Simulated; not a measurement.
# Random alloy of the polar orthorhombic (Pca2_1) HfO2 with Si on Hf sites line, x = 0.0312 (96 atoms): from LDA to hybrid functionals, part 3 of 3

Aim: see how levels and forces of random alloy of the polar orthorhombic (Pca2_1) HfO2 with Si on Hf sites line, x = 0.0312 (96 atoms) change from semilocal to hybrid functionals, and at what cost.

Kohn-Sham DFT, PBE, PAW (set soft_2), plane waves.

The cell: 31 Hf, 64 O and 1 Si. The host structure and its lattice constant were typed by rule, without a check against the phase diagram. The Brillouin zone is sampled at Γ only, in a cell whose shortest periodic width is 10 Å. The levels lack spin–orbit coupling.

So far. Step 5 (Functional LDA): Forces differ from the reference by 67 meV/Å r.m.s., 12 % of their size; the pressure by -14 GPa and the gap by -0.091 eV. Step 6 (Functional PBEsol): Forces differ from the reference by 36 meV/Å r.m.s., 6.3 % of their size; the pressure by -7.7 GPa and the gap by -0.024 eV.

## (7) Another try, on a changed input

A doubtful change is made on purpose, to see how the program answers.

This step: Kohn-Sham DFT, PBE, PAW (set soft_2), localised support functions (medium).

File input.yaml:

```yaml
crystal:
  lattice:
    - [10.51713, 0.0, 0.0]
    - [0.0, 10.07808, 0.0]
    - [0.0, 0.0, 10.13795]
  atoms:
    [... the 96 atom lines of step 2 ...]
kpoints:
  mp_grid: { grid: [1, 1, 1] }
hamiltonian:
  xc: pbe
scf:
  occupations: { method: gaussian, width: 0.05 }
  eigensolver: { kind: { support_functions: { accuracy: medium, spacing: 0.6 } } }
  max_iter: 100
output:
  forces: true
```

On the command line:

```bash
> dft run input.yaml --threads 4 --pin off --max-ram 8192MiB --backend cpu --events-out ev --progress --plain --runs-dir out
```

Numbers of over 12 decimals in the logs are rounded to 6 here.

What it wrote:

```text
Warning: scf.eigensolver.kind.support_functions: disabling space-group detection — the functions' gradient is summed over unrotated k-points, so no spatial operation reduces the k-mesh or symmetrises the density; time reversal is kept, so that k and −k are solved as one point where they differ and the mesh holds both, and exact exchange and, on two spinor components, a DFT+U term hold to it where the run has them: [...]
Warning: basis.ecutwfc = 464 eV, auto-derived: no grid that the accuracy of the support functions lays serves the files at the lower one that their records recommend; a deck with other species or settings can derive another value
settings of this run that can trade accuracy for cost: scf.eigensolver.kind.support_functions [...]
Engine: dft, aarch64-unknown-linux-gnu
Pseudopotentials: kind: paw
Pseudopotential: Hf, paw, valence charge 26, recommended cutoff 420 eV (normal), Hf.paw
Pseudopotential: O, paw, valence charge 6, recommended cutoff 420 eV (normal), O.paw
Pseudopotential: Si, paw, valence charge 4, recommended cutoff 420 eV (normal), Si.paw
[... 5 lines on functional and potentials left out ...]
Crystal: 96 atoms, lattice volume = 1074.546 Å³
Basis set: ecut = 464 eV, 24377 PW (Γ), exchange–correlation on 150×144×144 points (8 copies of the dense FFT grid, shifted against one another)
Bands: 717, of which v1, the nominal top of the filled ones, is band 597 counted from 1 (596 counted from 0)
Symmetry: 1 space group operations
k-points: 1
[... 7 lines on functional and potentials left out ...]
Initial density: superposition of atomic densities (chi_scale 0.1, normalization cell, long waves kept (reshape's long-wave potential 0.52 eV rms))
Initial wavefunctions: pseudopotential atomic-orbital guess
Functional: x = pbe(κ = 0.804, μ = 0.219515), c = pbe(β = 0.066725)
SCF iter   1: F=—  HF=-517136.079305 eV  |F-HF|=—  |Δ(HF+E_count)|=         —  Δρ=7.20e-1  dr2=3.09e3  ethr=1.00e-1
preconditioner: auto → Resta (q_TF=auto, 2.777 Å⁻¹)  ε∞=25.1  [insulator: Δε(μ)=0.062 eV  Ē_g=15.536 eV  σ=0.050 eV  W_gap=0.62  n_scr=400 (ndim 8)  ℏωp=38.1 eV  f_vac=0.000  D(μ)=32.46/eV (n_scr^D=250)  ε∞_Penn≈7.0]
SCF iter   2: F=—  HF=-514559.538905 eV  |F-HF|=—  |Δ(HF+E_count)|=    2.58e3  Δρ=2.04e-1  dr2=2.84e2  ethr=1.00e-1
SCF iter   3: F=—  HF=-514508.064290 eV  |F-HF|=—  |Δ(HF+E_count)|=    5.15e1  Δρ=7.27e-2  dr2=6.77e1  ethr=2.38e-2  κ⁻¹=1.0e0(r=1)
SCF iter   4: F=—  HF=-514522.597410 eV  |F-HF|=—  |Δ(HF+E_count)|=    1.45e1  Δρ=2.10e-2  dr2=1.24e1  ethr=5.67e-3  κ⁻¹=2.8e-2(r=2)
SCF iter   5: F=—  HF=-514525.925202 eV  |F-HF|=—  |Δ(HF+E_count)|=    3.33e0  Δρ=8.08e-3  dr2=2.25e0  ethr=1.04e-3  κ⁻¹=1.9e-3(r=3)
SCF iter   6: F=—  HF=-514527.416091 eV  |F-HF|=—  |Δ(HF+E_count)|=    1.49e0  Δρ=3.71e-3  dr2=2.87e-1  ethr=1.89e-4  κ⁻¹=3.0e-4(r=4)
SCF iter   7: F=—  HF=-514528.262433 eV  |F-HF|=—  |Δ(HF+E_count)|=   8.46e-1  Δρ=1.21e-3  dr2=6.54e-2  ethr=2.41e-5  κ⁻¹=7.8e-5(r=5)
SCF iter   8: F=—  HF=-514528.600904 eV  |F-HF|=—  |Δ(HF+E_count)|=   3.38e-1  Δρ=7.46e-4  dr2=1.13e-2  ethr=5.48e-6  κ⁻¹=2.9e-5(r=6)
SCF iter   9: F=—  HF=-514528.821260 eV  |F-HF|=—  |Δ(HF+E_count)|=   2.20e-1  Δρ=2.39e-4  dr2=1.94e-3  ethr=9.47e-7  κ⁻¹=2.5e-6(r=7)
SCF iter  10: F=—  HF=-514528.982351 eV  |F-HF|=—  |Δ(HF+E_count)|=   1.61e-1  Δρ=1.15e-4  dr2=3.51e-4  ethr=1.63e-7  κ⁻¹=1.4e-6(r=7)
[...]
SCF iter  14: F=—  HF=-514529.363189 eV  |F-HF|=—  |Δ(HF+E_count)|=   7.10e-2  Δρ=1.56e-5  dr2=6.07e-6  ethr=7.69e-10  κ⁻¹=1.1e-6(r=7)
SCF iter  15: F=—  HF=-514529.424312 eV  |F-HF|=—  |Δ(HF+E_count)|=   6.11e-2  Δρ=9.19e-6  dr2=8.15e-7  ethr=5.08e-10  κ⁻¹=1.8e-6(r=7)
SCF iter  16: F=—  HF=-514529.477672 eV  |F-HF|=—  |Δ(HF+E_count)|=   5.34e-2  Δρ=1.20e-5  dr2=2.60e-6  ethr=6.83e-11  κ⁻¹=1.1e-5(r=7)
SCF iter  17: F=—  HF=-514529.524782 eV  |F-HF|=—  |Δ(HF+E_count)|=   4.71e-2  Δρ=1.29e-5  dr2=2.66e-6  ethr=6.83e-11  κ⁻¹=3.1e-5(r=7)
```

Run time: 3.2 min. Hardware: 4 threads of Arm Neoverse V1, shared host; peak memory 2.7 GiB.

Residual by cycle:

cycle, log10 residual and a bar from the least value:
```
        1        3.5 ##############################
        2        2.5 ###########################
        4        1.1 ######################
        5        0.4 ####################
        7       -1.2 ###############
        8       -1.9 ############
       10       -3.5 #######
       11       -4.3 ####
       13       -5.0 ##
       14       -5.2 #
       16       -5.6 
       17       -5.6
```

The run was cut off at its time limit.

After 17 cycles the residual stands at 2.7e-6.

The change made on purpose: support_functions.accuracy = "medium" and support_functions.spacing = 0.6.

## (8) The ladder side by side

Each row is set against the plane-wave reference (Kohn-Sham DFT, PBE, PAW (set soft_2), plane waves; r.m.s. force component 0.566 eV/Å). Times are for 4 threads of Arm Neoverse V1, shared host. The reference's time includes grids, which some other runs skip.

| run | Δ force, r.m.s. (meV/Å) | share of r.m.s. force (%) | Δ pressure (GPa) | Δ gap (eV) | cycles | time | host memory (GiB) |
| --- | --- | --- | --- | --- | --- | --- | --- |
| reference | - | - | - | - | 10 | 51 s | 2.1 |
| functional HSE06 | 68.4 | 12.1 | -5.96 | 1.49 | 25 | 15 min | 5.7 |
| functional r2SCAN (500 eV) | 37.2 | 6.57 | -5.81 | 0.536 | 10 | 82 s | 3.7 |
| functional LDA | 66.8 | 11.8 | -14.0 | -0.0912 | 10 | 45 s | 2.0 |
| functional PBEsol | 35.7 | 6.31 | -7.65 | -0.0237 | 10 | 47 s | 2.1 |

## (9) What the reference run shows

With the settings judged, the reference run is read for its physics.

Neighbours are counted within 2.82 Å (O-Hf), 2.16 Å (O-Si).

Length of the force by element and coordination:

| element | coordination | atoms | mean length of the force (eV/Å) | spread | least | most |
| --- | --- | --- | --- | --- | --- | --- |
| Hf | all | 31 | 1.03 | 0.423 | 0.288 | 1.75 |
| O | all | 64 | 0.693 | 0.545 | 0.158 | 3.10 |
| O | 3 | 34 | 0.710 | 0.560 | 0.165 | 3.10 |
| O | 4 | 30 | 0.674 | 0.526 | 0.158 | 2.67 |
| Si | all | 1 | 1.99 | 0 | 1.99 | 1.99 |

Löwdin charges by element and coordination (they lack the spilled electrons, 0.032 e an atom on average):

| element | coordination | atoms | mean charge (e) | spread | least | most |
| --- | --- | --- | --- | --- | --- | --- |
| Hf | all | 31 | 1.44 | 0.0075 | 1.42 | 1.45 |
| O | all | 64 | -0.670 | 0.0083 | -0.689 | -0.649 |
| O | 3 | 34 | -0.669 | 0.0086 | -0.689 | -0.655 |
| O | 4 | 30 | -0.672 | 0.0077 | -0.683 | -0.649 |
| Si | all | 1 | 1.38 | 0 | 1.38 | 1.38 |

States in the cell by windows of 1 eV, zero at the Fermi level; the larger projections on atomic orbitals stand beside the total:

| from (eV) | to (eV) | total | O p | Hf d |
| --- | --- | --- | --- | --- |
| -10 | -9 | 0.0 | 0.0 | 0.0 |
| -9 | -8 | 2.0 | 1.0 | 0.2 |
| -8 | -7 | 0.3 | 0.2 | 0.1 |
| -7 | -6 | 31.5 | 22.0 | 6.9 |
| -6 | -5 | 85.2 | 60.5 | 20.1 |
| -5 | -4 | 62.7 | 49.4 | 8.8 |
| -4 | -3 | 78.5 | 66.6 | 8.5 |
| -3 | -2 | 85.6 | 76.5 | 6.3 |
| -2 | -1 | 38.2 | 36.1 | 1.2 |
| -1 | 1 | 0.0 | 0.0 | 0.0 |
| 1 | 2 | 2.0 | 0.7 | 0.3 |
| 2 | 3 | 0.6 | 0.1 | 0.5 |
| 3 | 4 | 52.7 | 4.9 | 45.2 |
| 4 | 5 | 67.0 | 8.8 | 51.5 |

The curve was stored every 0.100 eV, coarse against its broadening of 0.08 eV, so these counts are rough.

Between -26 and -10 eV lie 562 more states.

The stored curve holds about 946 of the 1194 electrons; the rest, give or take the few that broadening carries across the Fermi level, lie in deeper levels below its range.

The levels nearest the highest filled one (over half full), pooled over k-points and spins:

| level less the highest filled one (eV) | occupation |
| --- | --- |
| -0.302 | 2 |
| -0.216 | 2 |
| -0.199 | 2 |
| -0.133 | 2 |
| -0.0994 | 2 |
| 0 | 2 |
| 2.57 | 0 |
| 4.34 | 0 |
| 4.36 | 0 |
| 4.41 | 0 |
| 4.46 | 0 |
| 4.48 | 0 |

Electrostatic potential energy in the ac plane at fractional y = 0.865, with atoms of Hf and Si within 0.2 Å of it. With pseudopotentials it is smooth inside the atoms' cores, unlike the true potential.

Values in eV, 13 rows by 16 columns, each cell a mean:
```
 -9  11  18  19  18  18  12  -5  -3  15  19  19  17  16   6 -12
-22   4  18  20  20  19   3 -26 -24   8  19  20  20  16  -5 -22
 -3  13  19  19  18  18  14  -3   0  15  19  19  18  17  10  -6
 17  19  16   5  -4   7  17  18  18  19  16   5  -4   7  16  16
 20  19  11 -18 -22 -13  14  19  20  19  11 -18 -21 -13  13  19
 19  19  14  -6 -17  -2  15  19  20  20  14  -6 -16  -2  15  19
  7  16  18  15  13  15  13   5   8  16  18  16  13  15  14   6
-21   5  18  19  19  16  -3 -22 -20   7  19  20  19  17  -1 -22
-18   6  18  20  20  17   0 -20 -17   8  19  20  20  17   2 -20
 10  16  18  15  12  15  15   9  11  17  18  16  12  15  15   9
 19  19  13 -10 -19  -5  15  19  19  19  14  -8 -19  -5  14  18
 20  19  11 -17 -22 -12  14  20  20  20  12 -16 -22 -14  13  19
 17  18  17   7   0  10  17  18  19  19  17   8  -1   9  16  16
```
Columns run along a (10.5 Å; values clipped at the 3rd and 97th percentile), rows up along c (10.1 Å). Atoms in or near the plane, at fractional coordinates: Hf at (0.48, 0.38), Hf at (0.27, 0.13), Si at (0.49, 0.88), Hf at (0.27, 0.63), Hf at (0.98, 0.38), Hf at (0.77, 0.13), Hf at (0.98, 0.88), Hf at (0.77, 0.63).

Valence density in the ac plane at fractional y = 0.865, with atoms of Hf and Si within 0.2 Å of it. It is the smooth field of the valence electrons, not physical close to the nuclei.

Values in e/Å³, 13 rows by 16 columns, each cell a mean:
```
 3  0  0  0  0  0  0  0  0  0  0  0  0  0  1  5
14  1  0  0  0  0  0  0  0  0  0  0  0  0  2 20
 2  0  0  0  0  0  0  0  0  0  0  0  0  0  0  3
 0  0  0  1  2  1  0  0  0  0  0  1  2  1  0  0
 0  0  0  8 22  5  0  0  0  0  0  7 23  4  0  0
 0  0  0  3  8  2  0  0  0  0  0  3  8  2  0  0
 1  0  0  0  0  0  0  1  1  0  0  0  0  0  0  1
11  1  0  0  0  0  2 16 10  1  0  0  0  0  1 14
 9  1  0  0  0  0  1 12  8  0  0  0  0  0  1 11
 0  0  0  0  0  0  0  0  0  0  0  0  0  0  0  0
 0  0  0  4 11  2  0  0  0  0  0  3 10  2  0  0
 0  0  0  7 20  4  0  0  0  0  0  6 21  5  0  0
 0  0  0  0  1  0  0  0  0  0  0  0  1  0  0  0
```
Columns run along a (10.5 Å), rows up along c (10.1 Å). Atoms in or near the plane, at fractional coordinates: Hf at (0.48, 0.38), Hf at (0.27, 0.13), Si at (0.49, 0.88), Hf at (0.27, 0.63), Hf at (0.98, 0.38), Hf at (0.77, 0.13), Hf at (0.98, 0.88), Hf at (0.77, 0.63).

Mean Löwdin charges: Hf +1.44, O -0.67, Si +1.38 e.

## (10) Structure statistics

These statistics describe the geometry on which the runs were made.

Density 10.2 g/cm³, 11.19 Å³ an atom.

g(r), total and by pair (bins of 0.2 Å):

| r (Å) | total | O-O | O-Hf | O-Si | Hf-Hf | Hf-Si | Si-Si |
| --- | --- | --- | --- | --- | --- | --- | --- |
| 1.90 | 0.12 | 0.00 | 0.22 | 1.72 | 0.00 | 0.00 | 0.00 |
| 2.10 | 3.15 | 0.00 | 7.12 | 5.92 | 0.00 | 0.00 | 0.00 |
| 2.30 | 1.24 | 0.00 | 2.79 | 2.53 | 0.00 | 0.00 | 0.00 |
| 2.50 | 0.91 | 2.04 | 0.00 | 0.00 | 0.00 | 0.00 | 0.00 |
| 2.70 | 1.42 | 3.20 | 0.00 | 0.00 | 0.00 | 0.00 | 0.00 |
| 2.90 | 0.76 | 1.72 | 0.00 | 0.00 | 0.00 | 0.00 | 0.00 |
| 3.10 | 0.59 | 0.79 | 0.54 | 0.67 | 0.00 | 0.00 | 0.00 |
| 3.30 | 0.39 | 0.62 | 0.12 | 0.00 | 0.55 | 0.00 | 0.00 |
| 3.50 | 1.54 | 1.09 | 0.88 | 0.54 | 6.01 | 6.82 | 0.00 |
| 3.70 | 0.97 | 0.63 | 0.62 | 0.98 | 3.67 | 4.00 | 0.00 |
| 3.90 | 1.03 | 1.30 | 0.53 | 0.42 | 2.00 | 1.81 | 0.00 |
| 4.10 | 1.17 | 0.50 | 2.12 | 2.00 | 0.00 | 0.00 | 0.00 |
| 4.30 | 1.31 | 1.01 | 1.94 | 2.19 | 0.00 | 0.00 | 0.00 |
| 4.50 | 0.84 | 0.44 | 1.47 | 1.35 | 0.00 | 0.00 | 0.00 |
| 4.70 | 0.90 | 0.89 | 1.12 | 1.20 | 0.00 | 0.00 | 0.00 |
| 4.90 | 0.47 | 0.52 | 0.50 | 0.55 | 0.14 | 0.00 | 0.00 |
| 5.10 | 1.15 | 1.54 | 0.56 | 0.51 | 1.95 | 2.15 | 0.00 |
| 5.30 | 1.35 | 2.06 | 0.72 | 0.94 | 0.97 | 1.00 | 0.00 |
| 5.50 | 0.64 | 0.10 | 1.35 | 1.31 | 0.00 | 0.00 | 0.00 |
| 5.70 | 1.65 | 2.09 | 1.63 | 1.24 | 0.00 | 0.00 | 0.00 |
| 5.90 | 0.47 | 0.63 | 0.37 | 0.59 | 0.22 | 0.00 | 0.00 |
| 6.10 | 1.14 | 1.07 | 0.59 | 0.71 | 3.66 | 3.33 | 0.00 |
| 6.30 | 1.17 | 0.92 | 0.97 | 0.83 | 2.92 | 3.48 | 0.00 |
| 6.50 | 0.87 | 0.87 | 0.93 | 1.10 | 0.58 | 0.97 | 0.00 |
| 6.70 | 0.88 | 0.46 | 1.34 | 1.19 | 0.76 | 0.62 | 0.00 |
| 6.90 | 0.89 | 0.89 | 1.13 | 0.99 | 0.00 | 0.00 | 0.00 |
| 7.10 | 0.87 | 0.89 | 0.81 | 1.07 | 1.04 | 1.08 | 0.00 |
| 7.30 | 1.48 | 1.73 | 1.10 | 1.12 | 2.01 | 2.08 | 0.00 |

Bonds by pair of elements; cutoffs follow the first minimum of g(r), held within bounds set by covalent radii, and pairs that aren't listed don't count as bonded:

| pair A-B | cutoff (Å) | bonds | mean length (Å) | spread (Å) | shortest (Å) | B about A | A about B |
| --- | --- | --- | --- | --- | --- | --- | --- |
| O-Hf | 2.82 | 217 | 2.15 | 0.082 | 1.97 | 3.39 | 7 |
| O-Si | 2.16 | 5 | 2.09 | 0.054 | 1.99 | 0.078 | 5 |

How many atoms have how many bonded neighbours:

| element | mean | 3 | 4 | 5 | 7 |
| --- | --- | --- | --- | --- | --- |
| Hf | 7 | 0 | 0 | 0 | 31 |
| O | 3.47 | 34 | 30 | 0 | 0 |
| Si | 5 | 0 | 0 | 1 | 0 |

First main peaks of g(r), for some of the pairs, lie near 2.75 Å (O-O), 2.14 Å (O-Hf), 2.12 Å (O-Si), 3.48 Å (Hf-Hf) and 3.48 Å (Hf-Si). By these cutoffs all Hf atoms have 7, 53 % of O atoms have 3 and all Si atoms have 5 bonded neighbours.

A closer look about O68, which bears the longest force: 13 atoms, nearest first, numbered in the order of the input, with positions taken from that point.

| atom | x | y | z | distance (Å) | bonds | Löwdin charge (e) | Fx | Fy | Fz (eV/Å) |
| --- | --- | --- | --- | --- | --- | --- | --- | --- | --- |
| O68 | 0.00 | 0.00 | 0.00 | 0.00 | 3 | -0.67 | -1.51 | -2.50 | 1.03 |
| Si38 | -0.91 | -1.62 | 0.72 | 1.99 | 5 | 1.38 | -1.06 | 1.45 | 0.85 |
| Hf64 | 1.71 | 1.06 | 0.75 | 2.15 | 7 | 1.43 | -0.02 | -0.67 | 0.06 |
| Hf61 | -0.62 | 1.04 | -1.78 | 2.15 | 7 | 1.45 | 0.21 | -0.16 | -0.60 |
| O70 | 0.67 | 2.38 | -0.49 | 2.52 | 4 | -0.67 | 0.14 | 0.18 | -0.36 |
| O42 | -2.61 | -0.65 | -0.01 | 2.69 | 3 | -0.68 | 1.09 | -0.57 | 0.77 |
| O90 | 2.62 | -0.61 | -0.05 | 2.69 | 3 | -0.67 | 0.08 | 0.13 | 0.39 |
| O53 | 1.14 | 0.01 | 2.50 | 2.74 | 3 | -0.67 | 0.41 | 0.17 | 0.29 |
| O94 | 0.71 | -2.65 | -0.54 | 2.80 | 3 | -0.66 | -0.96 | 0.39 | 0.57 |
| O65 | 1.18 | 0.03 | -2.56 | 2.82 | 3 | -0.68 | 0.00 | -0.18 | 0.27 |
| O24 | -1.97 | 2.01 | -0.54 | 2.87 | 4 | -0.68 | 0.15 | 0.24 | 0.50 |
| O31 | -1.46 | -0.61 | 2.49 | 2.95 | 3 | -0.67 | 0.25 | -1.09 | -1.40 |
| O43 | -1.46 | -0.61 | -2.60 | 3.04 | 3 | -0.66 | -0.43 | -0.18 | 0.49 |

The column of bonds counts only the pairs O-Hf within 2.82 Å, O-Si within 2.16 Å; other neighbours, such as metal atoms beside each other in a compound, aren't counted, and periodic images can show an atom twice.

## (11) Summary of results

```yaml
free_energy_per_atom: -5463.3050 eV/atom
density: 10.18 g/cm³
pressure: 3.988 GPa
r_m_s_force_component: 0.5657 eV/Å
spacing_of_highest_filled_and_lowest_empty_level: 2.568 eV
wall_time_of_the_6_dft_runs: 22 min
```

In order of size, the gap is 2.48 eV (LDA), 2.54 eV (PBEsol), 2.57 eV (PBE), 3.10 eV (r2SCAN) and 4.05 eV (HSE06). Among the changes of functional, dispersion, potentials or spin set against this reference, functional HSE06 moves the forces most, by 68 meV/Å r.m.s. (12 %). The gap changes by +1.49 eV with HSE06.

Between filled and empty levels lie 2.57 eV at Γ alone; the mesh holds the band edges only if they fold onto it, so the gap at this level can be narrower or closed. With the cutoffs above, all Hf atoms have 7, 53 % of O atoms have 3 and all Si atoms have 5 bonded neighbours.

**Limits.** The geometry was built by rule, was displaced at random and isn't relaxed at this level: its force components are 0.57 eV/Å r.m.s. The pressure of 4.0 GPa belongs to a cell and atoms that aren't relaxed at this level.

[Logs are printed without paths, hosts, clocks, repeated set-up lines and the standing remarks that a program may print on its own settings, such as how far it seeks lower states.]

[Hosts, paths, dates, database ids (printed as entryN), source tags and the programs' standing remarks are cut or masked in the printed files.]
